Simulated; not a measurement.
Records of electronic-structure calculations.

## A hypothetical structure for Mg3W

The structure is cubic, space group Pm-3m (No. 221). Conventional cell: a = 4.197 Å, b = 4.197 Å, c = 4.197 Å, α = 90.00°, β = 90.00°, γ = 90.00°. W has 12 Mg at 2.97 Å nearest. Nearest to Mg lie 4 W at 2.97 Å and 8 Mg at 2.97 Å. Farther neighbours are not listed.

```xyz
4
Lattice="4.1974 0.0000 0.0000 0.0000 4.1974 0.0000 0.0000 0.0000 4.1974" Properties=species:S:1:pos:R:3 pbc="T T T"
W     0.0000    0.0000    0.0000
Mg    2.0987    2.0987    0.0000
Mg    2.0987    0.0000    2.0987
Mg    0.0000    2.0987    2.0987
```

| Property | Result |
| --- | --- |
| method | DFT, PBE, plane-wave PAW, files of the set soft_1, scalar-relativistic, no spin, cell and ions relaxed at zero pressure; PAW set soft_1 |
| program | unnamed code |
| settings | cutoff 420 eV, 6×6×6 k-mesh, Fermi-Dirac occupations, smearing width 0.05 eV, PAW set soft 1 |
| cost | 1 run, 1.8 s in all on 4 threads of Intel Xeon 6975P-C (Granite Rapids), shared host (the runs of this entry) |
| notes | Spin-orbit coupling is left out, which can matter for elements this heavy. The runs have no spin, and magnetism wasn’t tested. |
| space group, relaxed | Pm-3m |
| conventional cell | a = 4.197, b = 4.197, c = 4.197 Å; α = 90.0°, β = 90.0°, γ = 90.0° |
| volume per atom | 18.49 Å³ (guess 19.75) |

Mg3W relaxes to Pm-3m with a = 4.197, b = 4.197 and c = 4.197 Å. The guessed volume was 7 % too large.

[Logs are printed without paths, hosts, clocks, repeated set-up lines and the standing remarks that a program may print on its own settings, such as how far it seeks lower states.]

[Hosts, paths, dates, database ids (printed as entryN), source tags and the programs' standing remarks are cut or masked in the printed files.]
